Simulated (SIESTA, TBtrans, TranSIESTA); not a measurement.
# Cu chain with an S atom on top of one atom: electron transport, part 2 of 2

Aim: the current through Cu chain with an S atom on top of one atom as the bias grows, with the potential solved under bias. The current runs along the third cell vector; the first and last atoms are layers of the leads.

SIESTA 5.4.2, TranSIESTA 5.4.2 and TBtrans 5.4.2; PBEsol, numerical atomic orbitals (SZP), PseudoDojo norm-conserving files converted to PSML; Green functions with half-infinite leads (the session's first sound run).

So far, transmission at the Fermi level: step 4 (T(E) at 0 V) 0.0133; step 6 (bias -0.3 V) 0.106. Also open channels of the lead: step 4 1.000.

In doubt: a PseudoDojo file used here is known to give poor structures and forces, which bears on pressures, cells, forces and phonons.

## 8. Transmission and current under bias, bias -0.6 V

This step: PBEsol, numerical atomic orbitals (SZP), PseudoDojo norm-conserving files converted to PSML; open system by non-equilibrium Green functions (TBtrans 5.4.2).

Contents of TBT.fdf:

```
TS.Voltage -0.6 eV
%block TBT.k
  1 0 0 0.0
  0 1 0 0.0
  0 0 1 0.0
%endblock TBT.k
%block TBT.Contour.line
  from -2.0125 eV to 2.0125 eV
  delta 0.025 eV
  method mid-rule
%endblock TBT.Contour.line
TBT.T.Bulk true
TBT.DOS.Gf true
TBT.T.Eig 3
TBT.Elecs.Eta 0.0001 eV
TBT.DOS.A true
TBT.Current.Orb true
%include DEV.fdf
```

Run with:

```console
$ OMP_NUM_THREADS=1 mpirun -n 2 tbtrans TBT.fdf > main.tbt-0.6.out
```

Elapsed: 2.1 s, on 2 MPI ranks of Arm Neoverse V1, shared host; peak memory 0.19 GiB.

One spin; bias -0.6 V. Transmission against energy, zero at the mean Fermi level:

energy (eV), transmission and a bar:
```
   -2.000       0.98 ###############
   -1.800       0.35 #####
   -1.650       0.95 ##############
   -1.600       0.95 ##############
   -1.400       0.75 ###########
   -1.200       1.51 #######################
   -1.075       1.98 ##############################
   -1.000       1.87 ############################
   -0.800       1.52 #######################
   -0.600       1.41 #####################
   -0.475       1.88 ############################
   -0.400       1.35 ####################
   -0.200       0.14 ##
    0.000       0.11 #
    0.200       0.08 #
    0.400       0.02 
    0.600       0.04 
    0.800       0.12 ##
    1.000       0.43 ######
    1.200       0.86 #############
    1.400       1.00 ###############
    1.425       1.00 ###############
    1.600       0.97 ###############
    1.800       0.92 ##############
    2.000       0.89 #############
```

The current is -5.69 μA for both spins, so I/V is 0.122 G0. TBtrans prints one spin, half of that.

## 9. Self-consistent junction under bias, bias -0.9 V

This step: PBEsol, numerical atomic orbitals (SZP), PseudoDojo norm-conserving files converted to PSML; open system by non-equilibrium Green functions (TranSIESTA 5.4.2).

The bias moves on to -0.9 V from the last converged density.

Contents of DEV.fdf:

```
SystemLabel DEV
NumberOfAtoms 14
NumberOfSpecies 2
%block ChemicalSpeciesLabel
  1 29 Cu
  2 16 S
%endblock ChemicalSpeciesLabel
LatticeConstant 1.0 Ang
%block LatticeVectors
  9.000000 0.000000 0.000000
  0.000000 9.000000 0.000000
  0.000000 0.000000 29.900000
%endblock LatticeVectors
AtomicCoordinatesFormat Ang
%block AtomicCoordinatesAndAtomicSpecies
  4.500000 4.500000 1.150000 1
  4.500000 4.500000 3.450000 1
  4.500000 4.500000 5.750000 1
  4.500000 4.500000 8.050000 1
  4.500000 4.500000 10.350000 1
  4.500000 4.500000 12.650000 1
  4.500000 4.500000 14.950000 1
  6.488800 4.500000 14.950000 2
  4.500000 4.500000 17.250000 1
  4.500000 4.500000 19.550000 1
  4.500000 4.500000 21.850000 1
  4.500000 4.500000 24.150000 1
  4.500000 4.500000 26.450000 1
  4.500000 4.500000 28.750000 1
%endblock AtomicCoordinatesAndAtomicSpecies
XC.Functional GGA
XC.Authors PBEsol
PAO.BasisSize SZP
PAO.EnergyShift 0.01 Ry
PAO.SplitNorm 0.15
Mesh.Cutoff 300 Ry
ElectronicTemperature 300 K
Spin non-polarized
MaxSCFIterations 120
SCF.MustConverge true
SCF.DM.Tolerance 0.002
SCF.H.Tolerance 0.03 eV
TS.SCF.DM.Tolerance 0.0001
TS.SCF.H.Tolerance 3.675e-04 Ry
SCF.Mixer.Method Pulay
SCF.Mixer.Weight 0.1
SCF.Mixer.History 4
WriteMullikenPop 1
%block kgrid.MonkhorstPack
  1 0 0 0.0
  0 1 0 0.0
  0 0 6 0.0
%endblock kgrid.MonkhorstPack
%block TS.Elecs
  Left
  Right
%endblock TS.Elecs
%block TS.Elec.Left
  HS ELEC.TSHS
  DM-init bulk
  chemical-potential Left
  semi-inf-direction -A3
  electrode-position 1
  bulk true
  Eta 0.0001 eV
  Out-of-core true
  tbt.Out-of-core false
%endblock TS.Elec.Left
%block TS.Elec.Right
  HS ELEC.TSHS
  DM-init bulk
  chemical-potential Right
  semi-inf-direction +A3
  electrode-position end -1
  bulk true
  Eta 0.0001 eV
  Out-of-core true
  tbt.Out-of-core false
%endblock TS.Elec.Right
%block TS.ChemPots
  Left
  Right
%endblock TS.ChemPots
%block TS.ChemPot.Left
  mu V/2
  contour.eq
    begin
      C-Left
      T-Left
    end
%endblock TS.ChemPot.Left
%block TS.Contour.C-Left
  part circle
  from -130.0 eV + V/2 to -10 kT + V/2
  points 40
  method g-legendre
%endblock TS.Contour.C-Left
%block TS.Contour.T-Left
  part tail
  from prev to inf
  points 10
  method g-fermi
%endblock TS.Contour.T-Left
%block TS.ChemPot.Right
  mu -V/2
  contour.eq
    begin
      C-Right
      T-Right
    end
%endblock TS.ChemPot.Right
%block TS.Contour.C-Right
  part circle
  from -130.0 eV - V/2 to -10 kT - V/2
  points 40
  method g-legendre
%endblock TS.Contour.C-Right
%block TS.Contour.T-Right
  part tail
  from prev to inf
  points 10
  method g-fermi
%endblock TS.Contour.T-Right
TS.Elecs.Neglect.Principal true
TS.Contours.Eq.Pole 2.5 eV
%block TS.Contours.nEq
  neq
%endblock TS.Contours.nEq
%block TS.Contour.nEq.neq
  part line
  from -|V|/2 - 5 kT to |V|/2 + 5 kT
  delta 0.02 eV
  method mid-rule
%endblock TS.Contour.nEq.neq
SaveElectrostaticPotential true
DM.UseSaveDM true
SolutionMethod transiesta
TS.Voltage -0.9 eV
TS.SCF.dQ.Converge false
TS.Contours.nEq.Eta 0.005 eV
```

Run with:

```console
$ OMP_NUM_THREADS=1 mpirun -n 2 siesta DEV.fdf > main.scf-0.9.out
```

The job ended after 38 s (2 MPI ranks; peak memory 0.72 GiB).

Electrostatic, mean over the points within 1.5 Å of the atoms' projections. Table of potential energy less that at 0 V, bias -0.9 V by z:

```
z (Å)  potential energy less that at 0 V, bias -0.9 V (eV)
    0                                               -0.450
    1                                               -0.440
    2                                               -0.430
    3                                               -0.420
    4                                               -0.410
    5                                               -0.400
    6                                               -0.392
    7                                               -0.388
    8                                               -0.387
    9                                               -0.379
   10                                               -0.382
   11                                               -0.418
   12                                               -0.325
   13                                               -0.151
   14                                              -0.0259
   15                                               0.0525
   16                                               0.0883
   17                                                0.172
   18                                                0.376
   19                                                0.432
   20                                                0.380
   21                                                0.407
   22                                                0.423
   23                                                0.411
   24                                                0.409
   25                                                0.412
   26                                                0.419
   27                                                0.427
   28                                                0.435
   29                                                0.444
```

The open region is not held to a fixed charge; it ends 0.029 electron over neutrality, which is small.

## 10. Comparing the runs

The series side by side:

```
bias (V)  excess charge of the open region (e)
    -0.9                                0.0291
    -0.6                                 0.027
    -0.3                                0.0259
```

The runs together. The potential energy less that at 0 V by z:

```
z (Å)  -0.9 (eV)  -0.6 (eV)  -0.3 (eV)
    0     -0.450     -0.300     -0.150
    1     -0.440     -0.294     -0.147
    2     -0.430     -0.287     -0.143
    3     -0.420     -0.280     -0.140
    4     -0.410     -0.274     -0.137
    5     -0.400     -0.268     -0.134
    6     -0.392     -0.263     -0.131
    7     -0.388     -0.260     -0.130
    8     -0.387     -0.260     -0.130
    9     -0.379     -0.255     -0.128
   10     -0.382     -0.253     -0.128
   11     -0.418     -0.280     -0.138
   12     -0.325     -0.221     -0.115
   13     -0.151    -0.0985    -0.0646
   14    -0.0259    -0.0186    -0.0239
   15     0.0525     0.0278    -0.0107
   16     0.0883     0.0564     0.0160
   17      0.172      0.131     0.0617
   18      0.376      0.253      0.127
   19      0.432      0.290      0.148
   20      0.380      0.254      0.126
   21      0.407      0.269      0.134
   22      0.423      0.279      0.139
   23      0.411      0.272      0.136
   24      0.409      0.271      0.135
   25      0.412      0.274      0.137
   26      0.419      0.279      0.139
   27      0.427      0.284      0.142
   28      0.435      0.290      0.145
   29      0.444      0.296      0.148
```

## 11. Transmission and current under bias, bias -0.9 V

This step: PBEsol, numerical atomic orbitals (SZP), PseudoDojo norm-conserving files converted to PSML; open system by non-equilibrium Green functions (TBtrans 5.4.2).

TBT.fdf: that of step 8 with these lines changed.

```diff
@@ -1,2 +1,2 @@
-TS.Voltage -0.6 eV
+TS.Voltage -0.9 eV
 %block TBT.k
```

Run with:

```console
$ OMP_NUM_THREADS=1 mpirun -n 2 tbtrans TBT.fdf > main.tbt-0.9.out
```

Elapsed: 2.1 s, on 2 MPI ranks; peak memory 0.2 GiB.

One spin; bias -0.9 V. The transmission by energy, zero at the mean Fermi level:

```
energy (eV)  transmission
     -2.000         0.988
     -1.800         0.460
     -1.650         0.937
     -1.600         0.928
     -1.400         0.704
     -1.200         0.625
     -1.100          1.88
     -1.000          1.72
     -0.800          1.20
     -0.600          1.50
     -0.550          1.84
     -0.500          1.76
     -0.400         0.159
     -0.200         0.138
      0.000         0.100
      0.200        0.0796
      0.400        0.0341
      0.600        0.0271
      0.800         0.111
      1.000         0.402
      1.200         0.842
      1.400         0.993
      1.425         0.994
      1.600         0.966
      1.800         0.918
      2.000         0.879
```

The current is -8.25 μA for both spins, so I/V is 0.118 G0. TBtrans prints one spin, half of that.

## 12. Comparing the runs

Results by setting:

```
bias (V)  current (A, both spins)
    -0.9                 -8.25e-6
    -0.6                 -5.69e-6
    -0.3                 -2.55e-6
```

The runs together. Transmission against energy, zero at the mean Fermi level:

```
energy (eV)    -0.9    -0.6    -0.3
     -2.000   0.988   0.984   0.984
     -1.800   0.460   0.348   0.667
     -1.650   0.937   0.953   0.965
     -1.600   0.928   0.946   0.953
     -1.400   0.704   0.749    1.94
     -1.350   0.506   0.588    2.08
     -1.200   0.625    1.51    1.50
     -1.100    1.88    1.97    1.76
     -1.075    1.86    1.98    1.79
     -1.000    1.72    1.87    1.80
     -0.800    1.20    1.52    1.47
     -0.600    1.50    1.41    1.44
     -0.550    1.84    1.50    1.72
     -0.525    1.58    1.56    1.75
     -0.500    1.76    1.48    1.73
     -0.475   0.813    1.88    1.46
     -0.400   0.159    1.35    1.39
     -0.200   0.138   0.141   0.694
      0.000   0.100   0.109   0.106
      0.200  0.0796  0.0773  0.0201
      0.400  0.0341  0.0163  0.0250
      0.600  0.0271  0.0369  0.0469
      0.800   0.111   0.125   0.152
      1.000   0.402   0.430   0.492
      1.200   0.842   0.862   0.898
      1.400   0.993   0.997   0.999
      1.425   0.994   0.997   0.998
      1.600   0.966   0.968   0.967
      1.800   0.918   0.925   0.927
      2.000   0.879   0.892   0.899
```

## 13. Current against voltage

This step: PBEsol, numerical atomic orbitals (SZP), PseudoDojo norm-conserving files converted to PSML; open system by non-equilibrium Green functions (SIESTA post-processed).

The currents of all voltages are gathered, beside the estimate that a fixed zero-bias T(E) would give.

The current through one cell, both spins by bias:

```
bias (V)  self-consistent (μA)  from the zero-bias transmission (μA)
   0.000                     0                                     0
  -0.300                 -2.55                                 -5.07
  -0.600                 -5.69                                 -15.0
  -0.900                 -8.25                                 -30.5
```

## 14. The electrode run with other settings

This step: PBEsol, numerical atomic orbitals (SZP), PseudoDojo norm-conserving files converted to PSML; periodic bulk run (SIESTA 5.4.2).

System of this step: principal layer of the lead. The cell holds 4 atoms: 4 Cu. Cell: a = 9.000 Å, b = 9.000 Å, c = 9.200 Å, α = 90.0°, β = 90.0°, γ = 90.0°. Vacuum lies along a and b. The structure's axis is c.

Contents of ELEC.fdf:

```
SystemLabel ELEC
NumberOfAtoms 4
NumberOfSpecies 2
%block ChemicalSpeciesLabel
  1 29 Cu
  2 16 S
%endblock ChemicalSpeciesLabel
LatticeConstant 1.0 Ang
%block LatticeVectors
  9.000000 0.000000 0.000000
  0.000000 9.000000 0.000000
  0.000000 0.000000 9.200000
%endblock LatticeVectors
AtomicCoordinatesFormat Ang
%block AtomicCoordinatesAndAtomicSpecies
  4.500000 4.500000 1.150000 1
  4.500000 4.500000 3.450000 1
  4.500000 4.500000 5.750000 1
  4.500000 4.500000 8.050000 1
%endblock AtomicCoordinatesAndAtomicSpecies
XC.Functional GGA
XC.Authors PBEsol
PAO.BasisSize SZP
PAO.EnergyShift 0.01 Ry
PAO.SplitNorm 0.15
Mesh.Cutoff 100 Ry
ElectronicTemperature 300 K
Spin non-polarized
MaxSCFIterations 200
SCF.MustConverge true
SCF.DM.Tolerance 0.0001
SCF.H.Tolerance 0.001 eV
SCF.Mixer.Method Pulay
SCF.Mixer.Weight 0.1
SCF.Mixer.History 10
WriteMullikenPop 1
%block kgrid.MonkhorstPack
  1 0 0 0.0
  0 1 0 0.0
  0 0 34 0.0
%endblock kgrid.MonkhorstPack
Diag.ParallelOverK true
TS.HS.Save true
TS.DE.Save true
```

Run with:

```console
$ OMP_NUM_THREADS=1 mpirun -n 2 siesta ELEC.fdf > main.v0.lead.out
```

Wall time 2.7 s (2 MPI ranks); peak memory 0.33 GiB.

The run finished with changed settings (mesh = 100); it serves as a test.

## 15. The junction at zero bias

This step: PBEsol, numerical atomic orbitals (SZP), PseudoDojo norm-conserving files converted to PSML; open system by non-equilibrium Green functions (TranSIESTA 5.4.2).

System of this step: Cu chain with an S atom on top of one atom. The cell holds 14 atoms: 13 Cu and 1 S. Cell: a = 9.000 Å, b = 9.000 Å, c = 29.900 Å, α = 90.0°, β = 90.0°, γ = 90.0°. Regions: left electrode layer, 4 atoms (4 Cu); scattering region, 6 atoms (5 Cu and 1 S); right electrode layer, 4 atoms (4 Cu). Vacuum lies along a and b. The structure's axis is c.

Changed here: mesh cutoff 100 Ry. The real-space mesh must resolve the hardest pseudopotential. The electrode was run again at this level first.

DEV.fdf: that of step 9 with these lines changed.

```diff
@@ -35,6 +35,6 @@
 PAO.SplitNorm 0.15
-Mesh.Cutoff 300 Ry
+Mesh.Cutoff 100 Ry
 ElectronicTemperature 300 K
 Spin non-polarized
-MaxSCFIterations 120
+MaxSCFIterations 200
 SCF.MustConverge true
@@ -43,6 +43,6 @@
 TS.SCF.DM.Tolerance 0.0001
-TS.SCF.H.Tolerance 3.675e-04 Ry
+TS.SCF.H.Tolerance 2.205e-04 Ry
 SCF.Mixer.Method Pulay
 SCF.Mixer.Weight 0.1
-SCF.Mixer.History 4
+SCF.Mixer.History 10
 WriteMullikenPop 1
@@ -137,3 +137,3 @@
 SolutionMethod transiesta
-TS.Voltage -0.9 eV
+TS.Voltage 0 eV
 TS.SCF.dQ.Converge false
```

Run with:

```console
$ OMP_NUM_THREADS=1 mpirun -n 2 siesta DEV.fdf > main.v0.scf0.out
```

Elapsed: 14 s, on 2 MPI ranks; peak memory 0.38 GiB.

The run finished with changed settings (mesh = 100); it serves as a test.

Side by side:

```
                            quantity  this run  sound run  difference
excess charge of the open region (e)    0.0249     0.0251     -2.0e-4
```

## 16. T(E) at 0 V (run 2)

This step: PBEsol, numerical atomic orbitals (SZP), PseudoDojo norm-conserving files converted to PSML; open system by non-equilibrium Green functions (TBtrans 5.4.2).

TBT.fdf: that of step 11 with these lines changed.

```diff
@@ -1,2 +1,2 @@
-TS.Voltage -0.9 eV
+TS.Voltage 0 eV
 %block TBT.k
```

Run with:

```console
$ OMP_NUM_THREADS=1 mpirun -n 2 tbtrans TBT.fdf > main.v0.tbt0.out
```

The job ended after 2.2 s (2 MPI ranks; peak memory 0.2 GiB).

The run finished with changed settings (mesh = 100); it serves as a test.

Side by side:

```
                       quantity  this run  sound run  difference
transmission at the Fermi level  0.011413   0.013253    -0.00184
      open channels of the lead   0.99952    0.99952     -6.8e-6
               conductance (G₀)   0.10698    0.10476     0.00222
             thermopower (μV/K)    182.85     179.45        3.41
```

One result that differs is the transmission at the Fermi level, 0.0114 against 0.0133.

## 17. The I-V curve

This step: PBEsol, numerical atomic orbitals (SZP), PseudoDojo norm-conserving files converted to PSML; open system by non-equilibrium Green functions (SIESTA post-processed).

The run finished with changed settings (mesh = 100); it serves as a test.

## 18. Outcome

```yaml
conductance_first_run: 0.105 G₀
current_at_minus_0p9_v_first_run: -8.25 μA
```

**Reading.** The junction conducts 0.105 G0 at zero bias and carries -8.25 μA at -0.9 V. The junction passes 5.4 % of what the lead's channels allow (their thermal mean is 1.96). A band edge or a sharp feature lies within a few thermal energies of the Fermi level, so the conductance differs from T(E_F), and it and the thermopower move with small shifts of the levels. At -0.9 V the self-consistent current is 0.27 times what the zero-bias transmission gives. The geometry stands as built, unrelaxed; at zero bias the first case bears forces up to 0.95 eV/Å on atoms away from the electrode layers. A band edge of the lead lies within 0.04 eV of the Fermi level in the case first run, so small shifts move those values. In the first case T(E) lies between 0.013 and 0.51 within 0.08 eV of the Fermi level, so small shifts of the levels move the conductance much. The leads are evenly spaced chains of single atoms, an idealisation: real ones can dimerise or buckle, and some carry moments. Of the session's 18 records, 4 are not shown: repeated electrode runs and relaxations, cycles of the same form as earlier ones, some side tests of settings, or summaries that rest on unsound runs.

[Logs are printed without paths, hosts, clocks, repeated set-up lines and the standing remarks that a program may print on its own settings, such as how far it seeks lower states.]

[Hosts, paths, dates, database ids (printed as entryN), source tags and the programs' standing remarks are cut or masked in the printed files.]
